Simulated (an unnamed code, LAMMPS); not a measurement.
# Solid/liquid interface of SiC with 20 % Si on C sites, (100) (192 atoms): cost and accuracy of settings, part 2 of 2

Aim: see how far forces, energy and pressure of solid/liquid interface of SiC with 20 % Si on C sites, (100) (192 atoms) move when the settings change, and what each change costs. A setting counts as converged where the r.m.s. difference of forces stays under 1 % of the r.m.s. force.

unnamed code; Kohn-Sham DFT, PBE, PAW (set soft_2), plane waves.

The cell: 115 Si and 77 C. The network of bonds at the start is that of the classical potential that made the cell. The host structure and its lattice constant were typed by rule, without a check against the phase diagram.

So far. Step 4 (Γ point alone): Forces differ from the reference by 160 meV/Å r.m.s., 10 % of their size, far over a tolerance of 1 %; the energy by -0.78 meV/atom and the pressure by -0.26 GPa. The setting is coarser than the default on purpose.

## Step 5: Cutoff 350 eV

A lower cutoff means fewer plane waves; the question is what that does to the forces. It goes from 420 to 350 eV.

Contents of input.yaml:

```yaml
crystal:
  lattice:
    - [8.85, 0.0, 0.0]
    - [0.0, 8.85, 0.0]
    - [0.0, 0.0, 35.39486]
  atoms:
    [... the 192 atom lines of step 3 ...]
kpoints:
  mp_grid: { grid: [2, 2, 1] }
hamiltonian:
  xc: pbe
scf:
  occupations: { method: fermi_dirac, width: 0.05 }
output:
  forces: true
  stress: true
  populations: true
  dos:
    method: { smearing: { sigma: 0.08 } }
    de: 0.1
    projected: { site_lists: { C: [C], Si: [Si] } }
  eigenvalues: true
basis:
  ecutwfc: "350 eV"
```

Run with:

```console
$ dft run input.yaml --threads 4 --pin off --max-ram 8192MiB --backend cpu --events-out ev --progress --plain --runs-dir out
```

Numbers of over 12 decimals in the logs are rounded to 6 here.

Log:

```text
Warning: basis.ecutwfc = 350 eV is below the records' recommended 420 eV, and the density's cutoff is lower with it unless basis.ecutrho_ratio is high enough to keep the records' density cutoff: compare with a run at a higher cutoff
[...]
Crystal: 192 atoms, lattice volume = 2772.214 Å³
Basis set: ecut = 350 eV, 41291 PW (Γ), exchange–correlation on 120×120×432 points (8 copies of the dense FFT grid, shifted against one another)
Bands: 576, of which v1, the nominal top of the filled ones, is band 384 counted from 1 (383 counted from 0)
Symmetry: 1 space group operations
[...]
k-points: 4
[...]
SCF iter   1: F=—  HF=-92312.152962 eV  |F-HF|=—  |Δ(HF+E_count)|=         —  Δρ=7.07e-3  dr2=6.74e0  ethr=1.77e-3  ⟨swp⟩=6.0  Hψ=10863  notcnv=0  defer=394
[...]
SCF iter  10: F=—  HF=-92311.753995 eV  |F-HF|=—  |Δ(HF+E_count)|=   8.16e-8  Δρ=3.12e-6  dr2=4.81e-7  ethr=4.20e-10  ⟨swp⟩=2.0  Hψ=2602  notcnv=0  defer=567
SCF iter  11: F=-92311.753995 eV  HF=-92311.753995 eV  |F-HF|=4.95e-8  |Δ(HF+E_count)|=   3.69e-8  Δρ=1.34e-6  dr2=7.73e-8  ethr=1.30e-11  ⟨swp⟩=18.0  Hψ=13824  notcnv=0
SCF 1 converged in 11 iterations: F = -92311.753995 eV  dr2 = 7.73e-8
[...]
SCF converged after 11 iterations
Free energy (F): -92311.753995 eV
[...]
Internal energy: -92311.346193 eV  (E = F + TS)
E sigma→0 (E₀):  -92311.550094 eV
Entropy (-TS):   -0.407802 eV (-2.124 meV/atom)
Fermi energy:    7.418263 eV
[...]
Σ components = -92311.753995   (vs F -92311.753995, Δ=0.00e0)
--- Forces (eV/Å), atoms counted from 1 ---
  atom   1  Si     2.33313925    -0.32155189    -0.46085293
  atom   2  C     -0.06380707    -1.48619909     0.60394462
  atom   3  Si    -0.35019080    -1.58273971    -1.97713264
  atom   4  C      2.44447108     1.23267476     0.74518945
[...]
atom 192  C      0.98598801     0.16064972    -1.89497901
  max |Σ_I F_I| component: 8.10e-5 eV/Å
--- Stress (GPa, compression-positive) ---
       -3.039400       0.012647       0.329808
        0.012647      -1.593702       0.160823
        0.329807       0.160823     -12.219311
  P = ⅓ Tr σ = -5.6175 GPa (-56.175 kbar)
--- Band table (eV) ---
[...]
--- Löwdin populations: 192 sites ---
  site symbol       q [e]
     0     Si      3.2499
     1      C      4.8268
     2     Si      2.9581
[...]
191      C      4.3160
  spilling = 0.012023 (of n_electrons = 768.000000)
```

The job ended after 3 min (4 threads of Intel Xeon 6975P-C (Granite Rapids), shared host; peak memory 7.4 GiB; 12 min of CPU time).

The program notes that the cutoff lies under the one recommended for these potentials.

Forces differ from the reference by 5.5 meV/Å r.m.s., 0.35 % of their size, within a tolerance of 1 %; the energy by +14 meV/atom.

## Step 6: Accuracy high

The program's preset is set to high. The cutoff stays at 420 eV, so this doesn't test the plane-wave basis.

input.yaml: that of step 5 with these lines changed.

```diff
@@ -22,3 +22,2 @@
   eigenvalues: true
-basis:
-  ecutwfc: "350 eV"
+accuracy: high
```

Log:

```text
projector tables: rebuilt, as memory chose (as under --projector-tables rebuilt)
[...]
Crystal: 192 atoms, lattice volume = 2772.214 Å³
Basis set: ecut = 420 eV, 54159 PW (Γ), exchange–correlation on 144×144×540 points (8 copies of the dense FFT grid, shifted against one another)
Bands: 576, of which v1, the nominal top of the filled ones, is band 384 counted from 1 (383 counted from 0)
Symmetry: 1 space group operations
[...]
k-points: 4
[...]
SCF iter   1: F=—  HF=-92314.868170 eV  |F-HF|=—  |Δ(HF+E_count)|=         —  Δρ=6.73e-3  dr2=6.56e0  ethr=1.77e-3  ⟨swp⟩=6.8  Hψ=11792  notcnv=0  defer=354
[...]
SCF iter  14: F=-92314.443135 eV  HF=-92314.443135 eV  |F-HF|=4.80e-10  |Δ(HF+E_count)|=  1.02e-10  Δρ=9.07e-8  dr2=5.73e-10  ethr=1.00e-12  ⟨swp⟩=3.2  Hψ=5397  notcnv=0
SCF 1 converged in 14 iterations: F = -92314.443135 eV  dr2 = 5.73e-10
[...]
SCF converged after 14 iterations
Free energy (F): -92314.443135 eV
[...]
Internal energy: -92314.035305 eV  (E = F + TS)
E sigma→0 (E₀):  -92314.239220 eV
Entropy (-TS):   -0.407830 eV (-2.124 meV/atom)
Fermi energy:    7.416396 eV
[...]
--- Forces (eV/Å), atoms counted from 1 ---
  atom   1  Si     2.33104485    -0.31634667    -0.46257391
  atom   2  C     -0.06356872    -1.50020636     0.60479886
  atom   3  Si    -0.35349815    -1.57428034    -1.97897291
  atom   4  C      2.44992909     1.23495903     0.73986429
  atom   5  Si     2.34974366     2.65072420    -2.80336683
  atom   6  C      1.61478777     0.62099822     1.01273417
  atom   7  Si     1.32488627    -1.08064388     0.94044974
  atom   8  C      1.54525459     0.85775063    -0.42366766
  atom   9  Si     0.84858556     1.39836551     0.81980685
  atom  10  C      0.56675453    -1.98286079     0.23308830
  atom  11  Si     1.95247442     0.53795680     0.19847954
  atom  12  C      0.23856595     0.71254043    -1.83399874
  atom  13  Si    -0.37532873     0.57710018    -1.50323529
  atom  14  C      1.21974384     1.97759633     0.22549768
[...]
atom 191  Si    -0.16557770     2.53304535    -0.29757891
  atom 192  C      0.96539231     0.15647211    -1.89392162
  max |Σ_I F_I| component: 7.53e-6 eV/Å
--- Stress (GPa, compression-positive) ---
       -3.053305       0.012941       0.329894
        0.012941      -1.611803       0.158054
        0.329893       0.158054     -12.243011
  P = ⅓ Tr σ = -5.6360 GPa (-56.360 kbar)
--- Band table (eV) ---
[...]
--- Löwdin populations: 192 sites ---
  site symbol       q [e]
     0     Si      3.2505
     1      C      4.8258
     2     Si      2.9588
[...]
191      C      4.3157
  spilling = 0.012050 (of n_electrons = 768.000000)
```

Wall time 3.5 min (4 threads); peak memory 6.7 GiB; 13 min of CPU time.

Forces differ from the reference by 0.012 meV/Å r.m.s., 8.0e-4 % of their size, well within a tolerance of 1 %.

## Step 7: All settings compared

Differences are against the plane-wave reference (Kohn-Sham DFT, PBE, PAW (set soft_2), plane waves), whose r.m.s. force component is 1.57 eV/Å. Energies are set beside the reference only for runs with its functional, potentials and electron count. The program adds a Pulay correction for the finite basis to its stress, so pressure follows the cutoff otherwise than in a code without one. Times are for 4 threads of Intel Xeon 6975P-C (Granite Rapids), shared host. The reference's time includes ELF and grids, which some other runs skip.

```
          run  Δ force, r.m.s. (meV/Å)  share of r.m.s. force (%)  Δ energy (meV/atom)  Δ pressure (GPa)  cycles     time  host memory (GiB)
    reference                        -                          -                    -                 -      11   18 min                8.3
Γ point alone                      160                       10.2               -0.780            -0.258      13     37 s                4.1
cutoff 350 eV                     5.46                      0.348                 14.0            0.0186      11    3 min                7.4
accuracy high                    0.012                     8.0e-4                    0                 0      14  3.5 min                6.7
```

## Step 8: What the reference run shows

The comparisons rest on this run, so its electronic structure is set out here.

Length of the force by element:

| element | coordination | atoms | mean length of the force (eV/Å) | spread | least | most |
| --- | --- | --- | --- | --- | --- | --- |
| C | all | 77 | 2.72 | 1.39 | 0.529 | 7.48 |
| Si | all | 115 | 2.18 | 1.14 | 0.224 | 7.34 |

Intrinsic-atomic-orbital charges by element:

```
element  coordination  atoms  mean charge (e)  spread   least    most
      C           all     77           -0.822   0.199   -1.02  0.0167
     Si           all    115            0.551   0.354  -0.193    1.11
```

By region:

```csv
region,atoms,mean length of the force (eV/Å),net charge (e)
crystal,96,2.65,0.04
liquid,96,2.15,-0.04
```

States in the cell by windows of 1 eV, zero at the Fermi level; the larger projections on atomic orbitals stand beside the total:

| from (eV) | to (eV) | total | Si p | C p | Si s | C s |
| --- | --- | --- | --- | --- | --- | --- |
| -17 | -16 | 0.8 | 0.1 | 0.0 | 0.4 | 0.3 |
| -16 | -15 | 13.4 | 2.3 | 0.9 | 3.9 | 6.2 |
| -15 | -14 | 23.9 | 5.5 | 1.5 | 6.4 | 10.4 |
| -14 | -13 | 36.1 | 9.3 | 2.3 | 8.5 | 15.8 |
| -13 | -12 | 40.4 | 11.2 | 2.7 | 7.7 | 18.6 |
| -12 | -11 | 26.6 | 7.5 | 1.8 | 5.2 | 12.0 |
| -11 | -10 | 24.2 | 5.9 | 3.5 | 9.6 | 5.0 |
| -10 | -9 | 33.6 | 7.6 | 9.4 | 13.3 | 3.1 |
| -9 | -8 | 52.6 | 11.8 | 18.6 | 18.2 | 3.7 |
| -8 | -7 | 52.2 | 13.1 | 19.1 | 15.5 | 4.2 |
| -7 | -6 | 52.6 | 16.9 | 21.8 | 10.0 | 3.5 |
| -6 | -5 | 67.6 | 24.7 | 32.0 | 7.5 | 2.8 |
| -5 | -4 | 84.2 | 32.3 | 42.3 | 6.2 | 2.6 |
| -4 | -3 | 84.5 | 34.3 | 42.0 | 5.0 | 2.0 |
| -3 | -2 | 72.9 | 31.3 | 34.2 | 4.3 | 1.8 |
| -2 | -1 | 58.0 | 27.7 | 23.8 | 3.6 | 1.5 |
| -1 | 0 | 46.4 | 22.3 | 16.1 | 4.2 | 1.8 |
| 0 | 1 | 51.7 | 24.8 | 13.6 | 6.6 | 3.2 |
| 1 | 2 | 59.6 | 28.5 | 12.1 | 8.6 | 4.4 |
| 2 | 3 | 72.6 | 33.5 | 13.3 | 10.7 | 5.2 |
| 3 | 4 | 84.8 | 37.8 | 15.0 | 11.9 | 5.3 |

The levels nearest the highest filled one (over half full), pooled over k-points and spins:

```csv
level less the highest filled one (eV),occupation
-0.047,1.56
-0.0294,1.43
-0.0177,1.33
-0.014,1.30
-0.0012,1.18
0,1.16
0.03,0.866
0.0305,0.86
0.0325,0.841
0.0363,0.804
0.0414,0.755
0.059,0.599
```

Planar average of the electrostatic potential energy along the normal, with the Fermi level as zero, after a running mean with a triangular window 4 Å wide at its base:

```
height (Å)  potential energy (eV)
       0.0                  -7.46
       1.0                  -7.63
       2.1                  -7.85
       2.9                  -8.00
       4.0                  -8.21
       5.0                  -8.20
       6.0                  -7.89
       7.1                  -7.50
       8.1                  -7.53
       9.0                  -7.94
      10.0                  -7.79
      11.1                  -7.26
      12.1                  -6.79
      13.1                  -6.82
      14.2                  -7.39
      15.0                  -6.80
      16.1                  -6.44
      17.1                  -6.29
      18.1                  -4.32
      19.2                  -3.17
      20.2                  -3.16
      21.1                  -3.62
      22.1                  -4.86
      23.2                  -4.80
      24.2                  -3.06
      25.2                  -2.24
      26.3                  -2.80
      27.1                  -3.25
      28.2                  -3.71
      29.2                  -4.76
      30.2                  -5.61
      31.3                  -5.67
      32.3                  -5.97
      33.2                  -6.32
      34.2                  -6.80
      35.2                  -7.42
```

Electrostatic potential energy in the ca plane at fractional y = 0.109, with atoms of C and Si within 0.2 Å of it. With pseudopotentials it is smooth inside the atoms' cores, unlike the true potential.

Ten even steps from '0' (-42 eV) to '9' (12 eV), each cell a mean:
```
88999999986100588656899999988899999999999877
55799999987202689888999999987889999999999887
00489999998656899999999999987789999999999988
00279999999888999999999999987789999999999988
00379999999999999999999999988889999999999888
34789999988899999888999999988889999999999888
88899999877789998425899999998899999999878888
99999999865689886001799999999999999997215899
99999998876687545102799999999999999986002899
99999887888885003657999999998888999886215888
99998755788995004889999999987667898756678988
99998744689998547999999999987457898534789988
99999766789999888999999999987667898645789988
99999888899998888987789999998778998877899999
99999988999998888863358999999999999888899999
99999987899998888740027899999999999887789999
99999976889999999840027888999999999876789999
99999988888889999863258999999988899877789988
99999999877789999987789999999877789988887888
99999999887789998888899999999865678999852379
99999999988889987546899999999865688999820069
99999999998888985001689999999887789999830168
99999999998767873000589999999988899999986678
99999999997413675102689999999999999999998877
```
Columns run along c (16.0 Å, from fractional 0.55 to 1.00 of the cell; values clipped at the 3rd and 97th percentile), rows up along a (8.8 Å). Atoms in or near the plane, at fractional coordinates: C at (0.96, 0.13), C at (0.95, 0.63), C at (0.73, 0.66), Si at (0.55, 0.84), C at (0.70, 0.57), Si at (0.73, 0.06).

ELF in the ca plane at fractional y = 0.109, with atoms of C and Si within 0.2 Å of it. It is the smooth field of the valence electrons, not physical close to the nuclei.

Values, 13 rows by 16 columns, each cell a mean:
```
0.66 0.25 0.14 0.49 0.71 0.61 0.27 0.28 0.29 0.41 0.60 0.21 0.40 0.81 0.54 0.05
0.60 0.09 0.10 0.64 0.41 0.59 0.13 0.31 0.50 0.64 0.64 0.30 0.61 0.50 0.56 0.12
0.52 0.25 0.51 0.66 0.75 0.49 0.27 0.49 0.42 0.71 0.74 0.56 0.85 0.42 0.58 0.15
0.54 0.60 0.84 0.57 0.28 0.29 0.62 0.70 0.55 0.55 0.66 0.43 0.76 0.62 0.58 0.17
0.51 0.47 0.50 0.48 0.07 0.39 0.62 0.63 0.59 0.16 0.53 0.84 0.38 0.28 0.44 0.38
0.40 0.63 0.60 0.55 0.16 0.50 0.71 0.65 0.48 0.20 0.58 0.88 0.26 0.13 0.46 0.69
0.49 0.55 0.63 0.53 0.55 0.44 0.57 0.51 0.50 0.62 0.60 0.61 0.45 0.26 0.45 0.54
0.61 0.14 0.14 0.44 0.63 0.60 0.14 0.32 0.60 0.59 0.76 0.50 0.49 0.30 0.31 0.64
0.59 0.13 0.14 0.53 0.51 0.70 0.26 0.29 0.60 0.67 0.58 0.28 0.16 0.12 0.21 0.74
0.40 0.43 0.57 0.44 0.67 0.72 0.44 0.43 0.54 0.67 0.32 0.32 0.11 0.04 0.10 0.64
0.15 0.65 0.64 0.44 0.18 0.40 0.60 0.71 0.56 0.21 0.15 0.30 0.09 0.02 0.03 0.26
0.16 0.69 0.47 0.51 0.11 0.33 0.69 0.41 0.50 0.10 0.26 0.28 0.06 0.05 0.02 0.03
0.36 0.69 0.69 0.40 0.41 0.43 0.72 0.69 0.46 0.18 0.47 0.41 0.17 0.43 0.17 0.02
```
Columns run along c (16.0 Å, from fractional 0.17 to 0.62 of the cell), rows up along a (8.8 Å). Atoms in or near the plane, at fractional coordinates: C at (0.23, 0.13), C at (0.37, 0.09), C at (0.30, 0.36), Si at (0.22, 0.63), C at (0.29, 0.88), Si at (0.55, 0.84), C at (0.45, 0.82).

Mean intrinsic-atomic-orbital charges: C -0.82, Si +0.55 e. Within 0.4 eV of the Fermi level the largest share is Si p (49 % of the projected weight).

## Step 9: Local order

Bonds and neighbours are counted at the geometry of the runs.

Density 2.49 g/cm³, 14.44 Å³ an atom.

g(r), total and by pair (bins of 0.1 Å):

```
r (Å)  total  Si-Si  Si-C   C-C
 1.25   0.00   0.00  0.00  0.00
 1.35   0.06   0.00  0.00  0.39
 1.45   0.17   0.00  0.00  1.05
 1.55   0.15   0.00  0.00  0.94
 1.65   0.13   0.00  0.18  0.28
 1.75   0.89   0.00  1.77  0.25
 1.85   2.28   0.00  4.74  0.00
 1.95   2.55   0.00  5.24  0.20
 2.05   1.38   0.08  2.80  0.00
 2.15   0.96   0.43  1.68  0.00
 2.25   0.55   0.72  0.59  0.00
 2.35   0.52   1.27  0.09  0.13
 2.45   0.50   1.23  0.04  0.24
 2.55   0.33   0.77  0.08  0.12
 2.65   0.34   0.47  0.21  0.42
 2.75   0.35   0.40  0.17  0.78
 2.85   0.70   0.69  0.55  1.18
 2.95   1.08   1.87  0.37  1.46
 3.05   1.63   2.65  0.51  2.72
 3.15   1.66   1.98  0.73  3.76
 3.25   1.64   2.18  0.78  3.02
 3.35   1.82   1.83  1.26  3.44
 3.45   1.51   1.46  1.40  1.94
 3.55   1.15   1.03  1.24  1.12
 3.65   1.46   0.85  2.09  0.95
 3.75   1.18   0.74  1.70  0.64
 3.85   1.33   0.94  1.90  0.45
 3.95   0.97   0.83  1.25  0.43
 4.05   0.87   0.69  1.02  0.86
 4.15   0.74   0.62  0.88  0.61
 4.25   0.76   0.79  0.76  0.66
 4.35   0.73   0.94  0.58  0.71
 4.45   0.70   0.81  0.59  0.79
 4.55   0.73   0.80  0.70  0.65
 4.65   0.80   0.69  0.95  0.59
 4.75   0.85   0.59  1.15  0.52
 4.85   1.01   0.68  1.43  0.51
 4.95   0.97   0.80  1.26  0.46
 5.05   0.89   0.89  0.91  0.85
 5.15   1.00   1.01  0.99  0.98
 5.25   1.04   1.02  0.93  1.41
 5.35   1.09   1.33  0.84  1.30
 5.45   1.18   1.19  0.98  1.75
 5.55   1.40   1.77  1.02  1.69
```

Local excerpt of 11 atoms (numbers count through the whole input) about C136, whose charge lies farthest from its element's mean; x, y, z are measured from there.

```
 atom      x      y      z  distance (Å)  intrinsic-atomic-orbital charge (e)     Fx     Fy  Fz (eV/Å)
 C136   0.00   0.00   0.00          0.00                                 0.02   0.21  -2.48       0.13
 C108   0.73   1.16   0.14          1.38                                -0.50  -0.54  -0.44       2.10
 C154  -0.80  -0.23  -1.22          1.48                                -0.60   2.09  -0.49       0.30
 C160   0.25  -1.45   1.20          1.90                                -0.35   0.92   1.01       0.41
Si191   1.46   1.96  -1.25          2.75                                 0.73  -0.17   2.53      -0.30
Si124  -2.38  -1.10  -1.24          2.90                                 0.60  -0.84  -1.31       0.63
Si153   0.03  -0.87  -2.85          2.98                                 0.21   0.08  -0.02       0.62
Si165   0.56   2.07   2.21          3.08                                 0.17   1.26  -0.03       0.08
 C100   1.56  -1.56   2.18          3.10                                -0.54  -3.36   0.60      -2.60
Si167  -3.03   0.25   0.64          3.11                                -0.01  -0.94   0.92       1.54
Si159  -1.28  -2.67   1.16          3.18                                 0.84   1.78  -0.11       3.00
```

## Step 10: Outcome

```json
{
  "free energy per atom": "-480.8044 eV/atom",
  "pressure": "-5.636 GPa",
  "r.m.s. force component": "1.567 eV/Å",
  "wall time of the 4 DFT runs": "25 min"
}
```

Tightening the reference moves its forces by 8.0e-4 % with the preset high at the same cutoff, within the tolerance. No finished run tests a higher cutoff or a denser k-mesh on its own, so convergence there is open, and in a cell without a clear gap sampling can be the largest error. Of the other numerical variants, cutoff 350 eV (0.35 %) stays within 1 % of the reference; Γ point alone (10 %) lies over 1 %.

38 levels are partly filled, by over 2 % (on the run's k-points): at this level the cell shows no clear gap.

Caveats: The force components of 1.6 eV/Å r.m.s. come partly from thermal motion and partly from the difference between the classical potential and DFT. The stress is far from hydrostatic: its diagonal is -3.1, -1.6, -12.2 GPa, compression counted positive. The pressure of -5.6 GPa is that of one thermal frame, in which the classical model's bond lengths enter as well as the volume, without the kinetic term.

[Logs are printed without paths, hosts, clocks, repeated set-up lines and the standing remarks that a program may print on its own settings, such as how far it seeks lower states.]

[Hosts, paths, dates, database ids (printed as entryN), source tags and the programs' standing remarks are cut or masked in the printed files.]
